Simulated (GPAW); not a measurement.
## 1T-NiO2 monolayer in an electric field

Wanted: the out-of-plane polarisability of 1T-NiO2 monolayer.

Program: GPAW 26.7.0. Level of theory: GPAW, PAW setups; layer in a repeated cell with vacuum, relaxation of atoms and in-plane cell, in the first sound run; inputs show where later runs differ. Results are calculated unless marked as measured.

## 1. The starting structure

The cell holds 3 atoms: 2 O and 1 Ni. Cell: a = 2.590 Å, b = 2.590 Å, c = 15.990 Å, α = 90.0°, β = 90.0°, γ = 120.0°. Vacuum lies along c.

## 2. Relaxing the atoms

Forces are removed first; all later runs use this geometry.

Contents of run.py:

```python
import json
import numpy as np
from ase import Atoms
from ase.filters import FrechetCellFilter
from ase.optimize import BFGS
from gpaw import GPAW, PW

slab = Atoms(
    ['O', 'Ni', 'O'],
    positions=[
        [1.29492, 0.74762, 7.00000],
        [0.00000, 0.00000, 7.99491],
        [-0.00000, 1.49525, 8.98982]],
    cell=[[2.58985, 0.0, 0.0], [-1.29492, 2.24287, 0.0], [0.0, 0.0, 15.9898]],
    pbc=[True, True, True])

slab.calc = GPAW(mode=PW(600), xc='PBE', kpts={'size': (12, 12, 1), 'gamma': True},
                 occupations={'name': 'fermi-dirac', 'width': 0.05}, nbands='160%',
                 convergence={'density': 1e-05}, maxiter=200,
                 symmetry={'tolerance': 1e-3}, txt='slab.txt')
result = {}
# The in-plane cell is free; stress needs a cell that repeats along all three vectors
path = []
opt = BFGS(FrechetCellFilter(slab, mask=[1, 1, 0, 0, 0, 1]), maxstep=0.2)
opt.attach(lambda: path.append((slab.get_potential_energy(), slab.positions.tolist(), slab.get_forces().tolist())))
result['relaxed'] = bool(opt.run(fmax=0.02, steps=45))
result['path'] = path
result['cell'] = slab.cell.tolist()
print('in-plane lattice', slab.cell.cellpar().round(4)[[0, 1, 5]])
energy = slab.get_potential_energy()
fermi = slab.calc.get_fermi_level()
v = slab.calc.get_electrostatic_potential().mean((0, 1)) - fermi
n = slab.calc.get_pseudo_density().mean((0, 1))
L = slab.cell[2, 2]
z = np.arange(len(v)) * L / len(v)
low, high = slab.positions[:, 2].min(), slab.positions[:, 2].max()
below, above = np.interp([low - 4.8, high + 4.8], z, v)
slopes = [np.interp(x, z, np.gradient(v, z)) for x in (low - 4.8, high + 4.8)]
eps = np.array([[slab.calc.get_eigenvalues(k, s) for k in range(len(slab.calc.get_ibz_k_points()))]
                for s in range(slab.calc.get_number_of_spins())]) - fermi
top, bottom = eps[eps < 0].max(), eps[eps > 0].min()
dipole = slab.get_dipole_moment()[2]
print(f'energy {energy:.4f} eV, Fermi level {fermi:.4f} eV, dipole {dipole:.5f} e A')
print(f'potential 4.8 A off the faces, from the Fermi level: lower {below:.4f} eV, upper {above:.4f} eV')
print(f'slope of the potential there: lower {slopes[0]:.5f}, upper {slopes[1]:.5f} eV/A')
print(f'nearest levels on the mesh: {top:.4f} and {bottom:.4f} eV')
print('magnetic moment', round(slab.get_magnetic_moment(), 3))
result.update(energy=energy, fermi=fermi, dipole=dipole, below=below, above=above, slopes=slopes, edges=[top, bottom],
              z=z.tolist(), v=v.tolist(), n=n.tolist(), positions=slab.positions.tolist(),
              forces=slab.get_forces(apply_constraint=False).tolist(), moments=slab.get_magnetic_moments().tolist())
json.dump(result, open('result.json', 'w'))
```

Command:

```
$ OMP_NUM_THREADS=1 OPENBLAS_NUM_THREADS=1 python run.py
```

What it wrote:

```text
Step          Energy          fmax
BFGS:    0      -18.648735        3.028114
BFGS:    1      -18.967687        2.058048
BFGS:    2      -19.244855        0.735392
BFGS:    3      -19.311387        0.805549
BFGS:    4      -19.390976        0.793865
BFGS:    5      -19.445766        0.496286
BFGS:    6      -19.463492        0.132247
BFGS:    7      -19.460666        0.024109
BFGS:    8      -19.459059        0.002132
in-plane lattice [  2.7988   2.7988 120.    ]
energy -19.4591 eV, Fermi level -4.2602 eV, dipole 0.00025 e A
potential 4.8 A off the faces, from the Fermi level: lower 7.4732 eV, upper 7.4721 eV
slope of the potential there: lower -0.00031, upper 0.00083 eV/A
nearest levels on the mesh: -0.6978 and 0.6715 eV
magnetic moment 0.0
```

Wall time 2.7 min (1 thread of Arm Neoverse V2, shared host); peak memory 0.26 GiB.

This run has no spin polarisation, although Ni can carry a moment.

This step gave:

* dipole along the normal: 2.54e-4 e·Å
* levels nearest the Fermi level on the mesh: -0.6978, 0.6715 eV from the Fermi level

Table of electrostatic potential energy of an electron (without an applied field's), less the Fermi level, planar mean by z:

```
z (Å)  electrostatic potential energy of an electron (without an applied field's), less the Fermi level, planar mean (eV)
    0                                                                                                                7.47
    1                                                                                                                7.47
    2                                                                                                                7.47
    3                                                                                                                7.47
    4                                                                                                                7.47
    5                                                                                                                7.45
    6                                                                                                                6.84
    7                                                                                                               -11.7
    8                                                                                                               -15.5
    9                                                                                                               -11.6
   10                                                                                                                6.86
   11                                                                                                                7.45
   12                                                                                                                7.47
   13                                                                                                                7.47
   14                                                                                                                7.47
   15                                                                                                                7.47
```

Table of pseudo valence density, planar mean by z:

```
z (Å)  pseudo valence density, planar mean (e/Å³)
    4                                      3.5e-5
    5                                     0.00115
    6                                      0.0505
    7                                        1.08
    8                                        3.08
    9                                        1.08
   10                                      0.0485
   11                                     0.00111
   12                                      3.4e-5
```

The relaxation lowered the energy of the cell by 0.810 eV (energies extrapolated to zero smearing; the optimiser's log prints free energies). The largest force left on a free atom is 0.0021 eV/Å.

## 3. Plane waves, PBE

With the geometry fixed, the planar mean of the potential gives the vacuum level on each side.

This step: GPAW, PAW setups; slab in vacuum (GPAW 26.7.0).

The cell differs from the one that the last finished run ended in (c 15.990 → 15.937 Å).

Edit run.py of step 2 so:

```diff
@@ -3,4 +3,2 @@
 from ase import Atoms
-from ase.filters import FrechetCellFilter
-from ase.optimize import BFGS
 from gpaw import GPAW, PW
@@ -10,21 +8,14 @@
     positions=[
-        [1.29492, 0.74762, 7.00000],
-        [0.00000, 0.00000, 7.99491],
-        [-0.00000, 1.49525, 8.98982]],
-    cell=[[2.58985, 0.0, 0.0], [-1.29492, 2.24287, 0.0], [0.0, 0.0, 15.9898]],
-    pbc=[True, True, True])
+        [1.39939, 0.80794, 7.00000],
+        [-0.00000, -0.00000, 7.96872],
+        [-0.00000, 1.61588, 8.93744]],
+    cell=[[2.79879, -0.0, 0.0], [-1.39939, 2.42382, 0.0], [0.0, 0.0, 15.9374]],
+    pbc=[True, True, False])
 
-slab.calc = GPAW(mode=PW(600), xc='PBE', kpts={'size': (12, 12, 1), 'gamma': True},
+slab.calc = GPAW(mode=PW(500), xc='PBE', kpts={'size': (12, 12, 1), 'gamma': True},
                  occupations={'name': 'fermi-dirac', 'width': 0.05}, nbands='160%',
                  convergence={'density': 1e-05}, maxiter=200,
+                 poissonsolver={'dipolelayer': 'xy'},
                  symmetry={'tolerance': 1e-3}, txt='slab.txt')
 result = {}
-# The in-plane cell is free; stress needs a cell that repeats along all three vectors
-path = []
-opt = BFGS(FrechetCellFilter(slab, mask=[1, 1, 0, 0, 0, 1]), maxstep=0.2)
-opt.attach(lambda: path.append((slab.get_potential_energy(), slab.positions.tolist(), slab.get_forces().tolist())))
-result['relaxed'] = bool(opt.run(fmax=0.02, steps=45))
-result['path'] = path
-result['cell'] = slab.cell.tolist()
-print('in-plane lattice', slab.cell.cellpar().round(4)[[0, 1, 5]])
 energy = slab.get_potential_energy()
```

What it wrote:

```text
energy -18.7747 eV, Fermi level -4.2437 eV, dipole 0.00039 e A
potential 4.8 A off the faces, from the Fermi level: lower 7.4736 eV, upper 7.4654 eV
slope of the potential there: lower -0.00221, upper 0.00221 eV/A
nearest levels on the mesh: -0.6926 and 0.6667 eV
magnetic moment 0.0
```

It took 17 s on 1 thread; peak memory 0.18 GiB.

Numbers from this step:

```
dipole along the normal                    : 3.91e-4 e·Å
levels nearest the Fermi level on the mesh : -0.6926, 0.6667 eV from the Fermi level
upper work function                        : 7.465 eV
lower work function                        : 7.474 eV
upper ionisation energy                    : 8.158 eV
```

Electrostatic potential energy of an electron (without an applied field's), less the Fermi level, planar mean against z:

z (Å), electrostatic potential energy of an electron (without an applied field's), less the Fermi level, planar mean (eV) and a bar from the least value:
```
        0        7.5 ##############################
        1        7.5 ##############################
        2        7.5 ##############################
        3        7.5 ##############################
        4        7.5 ##############################
        5        7.5 ##############################
        6        6.8 #############################
        7      -12.0 ####
        8      -15.4 
        9      -11.0 ######
       10        6.9 #############################
       11        7.4 ##############################
       12        7.5 ##############################
       13        7.5 ##############################
       14        7.5 ##############################
       15        7.5 ##############################
```

Pseudo valence density, planar mean against z:

```
z (Å)  pseudo valence density, planar mean (e/Å³)
 0.00                                           0
 0.38                                           0
 0.76                                           0
 1.33                                           0
 1.71                                           0
 2.09                                           0
 2.47                                           0
 3.04                                           0
 3.42                                      8.0e-6
 3.79                                      2.1e-5
 4.17                                      6.9e-5
 4.74                                      5.0e-4
 5.12                                     0.00201
 5.50                                     0.00817
 5.88                                      0.0347
 6.45                                       0.331
 6.83                                       0.940
 7.21                                        1.03
 7.59                                        1.48
 8.16                                        2.50
 8.54                                        1.02
 8.92                                        1.10
 9.30                                       0.628
 9.87                                      0.0749
10.25                                      0.0167
10.62                                     0.00392
11.00                                     0.00102
11.57                                      1.4e-4
11.95                                      4.1e-5
12.33                                      1.2e-5
12.71                                      4.5e-6
13.28                                           0
13.66                                           0
14.04                                           0
14.42                                           0
14.99                                           0
15.37                                           0
15.75                                           0
```

The layer is gapped, so the Fermi level lies somewhere inside the gap, set by smearing and numerics, and these work functions are no property of the material; the band edges below the vacuum level are. The potential is flat to 0.002 eV/Å where it is read, so the vacuum is wide enough.

## 4. Field on

A uniform field along the normal polarises the slab; the atoms stay fixed, so this is the electronic response alone.

Edit run.py of step 3 so:

```diff
@@ -4,2 +4,3 @@
 from gpaw import GPAW, PW
+from gpaw.external import ConstantElectricField
 
@@ -18,2 +19,3 @@
                  poissonsolver={'dipolelayer': 'xy'},
+                 external=ConstantElectricField(-0.2, [0, 0, 1]),
                  symmetry={'tolerance': 1e-3}, txt='slab.txt')
```

What it wrote:

```text
energy -18.7769 eV, Fermi level -4.2443 eV, dipole -0.02326 e A
potential 4.8 A off the faces, from the Fermi level: lower 7.1602 eV, upper 7.7805 eV
slope of the potential there: lower -0.00217, upper 0.00217 eV/A
nearest levels on the mesh: -0.6922 and 0.6660 eV
magnetic moment 0.0
```

Elapsed: 65 s, on 1 thread; peak memory 0.28 GiB.

Numbers from this step:

| Quantity | Value |
| --- | --- |
| dipole along the normal | -0.02326 e·Å |
| levels nearest the Fermi level on the mesh | -0.6922, 0.6660 eV from the Fermi level |
| potential below the slab, the applied field's own ramp left out | 7.160 eV from the Fermi level |
| potential above the slab, the applied field's own ramp left out | 7.780 eV from the Fermi level |

The electrostatic potential energy of an electron (without an applied field's), less the Fermi level, planar mean by z:

```
z (Å)  electrostatic potential energy of an electron (without an applied field's), less the Fermi level, planar mean (eV)
    0                                                                                                                7.47
    1                                                                                                                7.16
    2                                                                                                                7.16
    3                                                                                                                7.16
    4                                                                                                                7.16
    5                                                                                                                7.14
    6                                                                                                                6.47
    7                                                                                                               -12.2
    8                                                                                                               -15.4
    9                                                                                                               -10.8
   10                                                                                                                7.20
   11                                                                                                                7.76
   12                                                                                                                7.78
   13                                                                                                                7.78
   14                                                                                                                7.78
   15                                                                                                                7.78
```

Force by atom:

```
atom  x (eV/Å)  y (eV/Å)  z (eV/Å)    size
  O1   -0.0002   -0.0004    0.0534  0.0534
 Ni2   -0.0001    0.0000   -0.0390  0.0390
  O3    0.0003    0.0004   -0.0139  0.0139
```

The dipole is now -0.0233 e Å, against 3.9e-4 in the run without a field.

## 5. In a field

Edit run.py of step 4 so:

```diff
@@ -19,3 +19,3 @@
                  poissonsolver={'dipolelayer': 'xy'},
-                 external=ConstantElectricField(-0.2, [0, 0, 1]),
+                 external=ConstantElectricField(-0.1, [0, 0, 1]),
                  symmetry={'tolerance': 1e-3}, txt='slab.txt')
```

What it wrote:

```text
energy -18.7752 eV, Fermi level -4.2438 eV, dipole -0.01163 e A
potential 4.8 A off the faces, from the Fermi level: lower 7.3145 eV, upper 7.6246 eV
slope of the potential there: lower -0.00217, upper 0.00217 eV/A
nearest levels on the mesh: -0.6923 and 0.6661 eV
magnetic moment 0.0
```

Wall time 65 s (1 thread); peak memory 0.29 GiB.

Numbers from this step:

```yaml
dipole_along_the_normal: -0.01163 e·Å
levels_nearest_the_fermi_level_on_the_mesh: -0.6923, 0.6661 eV from the Fermi level
potential_below_the_slab_the_applied_field_s_own_ramp_left_out: 7.314 eV from the Fermi level
potential_above_the_slab_the_applied_field_s_own_ramp_left_out: 7.625 eV from the Fermi level
```

Electrostatic potential energy of an electron (without an applied field's), less the Fermi level, planar mean against z:

```
z (Å)  electrostatic potential energy of an electron (without an applied field's), less the Fermi level, planar mean (eV)
    0                                                                                                                7.47
    1                                                                                                                7.32
    2                                                                                                                7.31
    3                                                                                                                7.31
    4                                                                                                                7.31
    5                                                                                                                7.29
    6                                                                                                                6.62
    7                                                                                                               -12.1
    8                                                                                                               -15.4
    9                                                                                                               -10.9
   10                                                                                                                7.05
   11                                                                                                                7.60
   12                                                                                                                7.62
   13                                                                                                                7.62
   14                                                                                                                7.62
   15                                                                                                                7.63
```

The dipole is now -0.0116 e Å, against 3.9e-4 in the run without a field.

## 6. Field on

Edit run.py of step 5 so:

```diff
@@ -19,3 +19,3 @@
                  poissonsolver={'dipolelayer': 'xy'},
-                 external=ConstantElectricField(-0.1, [0, 0, 1]),
+                 external=ConstantElectricField(-0.05, [0, 0, 1]),
                  symmetry={'tolerance': 1e-3}, txt='slab.txt')
```

What it wrote:

```text
energy -18.7747 eV, Fermi level -4.2436 eV, dipole -0.00581 e A
potential 4.8 A off the faces, from the Fermi level: lower 7.3918 eV, upper 7.5469 eV
slope of the potential there: lower -0.00217, upper 0.00217 eV/A
nearest levels on the mesh: -0.6923 and 0.6661 eV
magnetic moment 0.0
```

Elapsed: 65 s, on 1 thread; peak memory 0.28 GiB.

(Part 1 of 2 ends here.)

[Logs are printed without paths, hosts, clocks, repeated set-up lines and the standing remarks that a program may print on its own settings, such as how far it seeks lower states.]

[Hosts, paths, dates, database ids (printed as entryN), source tags and the programs' standing remarks are cut or masked in the printed files.]
